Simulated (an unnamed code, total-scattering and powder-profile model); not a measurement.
# A powder scan of TiBiRu4

Simulated profile: kinematic lines, pseudo-Voigt shape with a Gaussian part from the instrument and a Lorentzian part 0.9λ/(D cos θ) + 4ε tan θ from the sample; no absorption or asymmetry.

Set-up: Cu Kα1 X-rays, λ = 1.5406 Å; 5° to 55° in steps of 0.02°; instrument width H² = U tan²θ + V tan θ + W with U = 0.0224, V = -0.00756, W = 0.00518 deg²; strongest peak 10000 counts, Poisson noise, background 5 % of it at low angle. The phase is pure TiBiRu4. The structure is made up (other elements in a known structure type) and was relaxed with DFT (PBE) in that symmetry; it need not be stable. Peaks picked from the smoothed scan:

| 2θ (°) | height | FWHM (°) |
| --- | --- | --- |
| 19.164 | 20.7 | 0.341 |
| 20.034 | 6.1 | 0.246 |
| 20.762 | 5.1 | 0.251 |
| 27.869 | 37.1 | 0.218 |
| 28.412 | 40.6 | 0.408 |
| 34.623 | 12.8 | 0.295 |
| 35.965 | 44.8 | 0.334 |
| 38.895 | 60.5 | 0.292 |
| 39.874 | 83.9 | 0.297 |
| 41.060 | 100.0 | 0.509 |
| 42.284 | 18.2 | 0.262 |
| 44.138 | 2.8 | 0.414 |
| 45.364 | 8.6 | 0.342 |
| 46.775 | 2.1 | 0.287 |
| 53.053 | 6.7 | 0.283 |
| 54.011 | 24.2 | 0.373 |

Picked widths are read at half the prominence, so those of peaks with close neighbours or at the end of the range are artefacts.

**Task.** Index the well-separated peaks and refine the cell.

On orthorhombic axes (1/d² = h²/a² + k²/b² + l²/c²) the peaks free of neighbours at other d are 19.164° = 001, 34.623° = 200, 35.965° = 130, 38.895° = 002, 39.874° = 201, 42.284° = 040, 45.364° = 221, 53.053° = 202, 54.011° = 132. Least squares on the picked positions gives a = 5.1776 Å, b = 8.5431 Å, c = 4.6268 Å, r.m.s. 0.0052° in 2θ. The other picked peaks are weak, overlap or lie at the end of the range, and are left out of the fit.

The simulation used a = 5.1771 Å, b = 8.5434 Å, c = 4.6276 Å in Cmmm, with crystallites of 25 nm; 19 lines above 0.2 % of the strongest lie in the range and 16 maxima were picked. The fitted edges miss the true ones by up to 0.0008 Å.

All indices obey h+k=2n, so the lattice is C-centred (C). The space group sets no further condition on zones or rows. Absences alone leave C222, Cmm2, C2mm, Cm2m and Cmmm; intensities must choose among them.

Measured cost: 40 s on 4 threads of Intel Xeon Platinum 8488C (Sapphire Rapids), shared host (unnamed code, cell relaxation, PBE, TiBiRu4, 6 atoms, k-mesh 6×6×6, cutoff 420 eV).

[A formula made up here can match a known compound.]
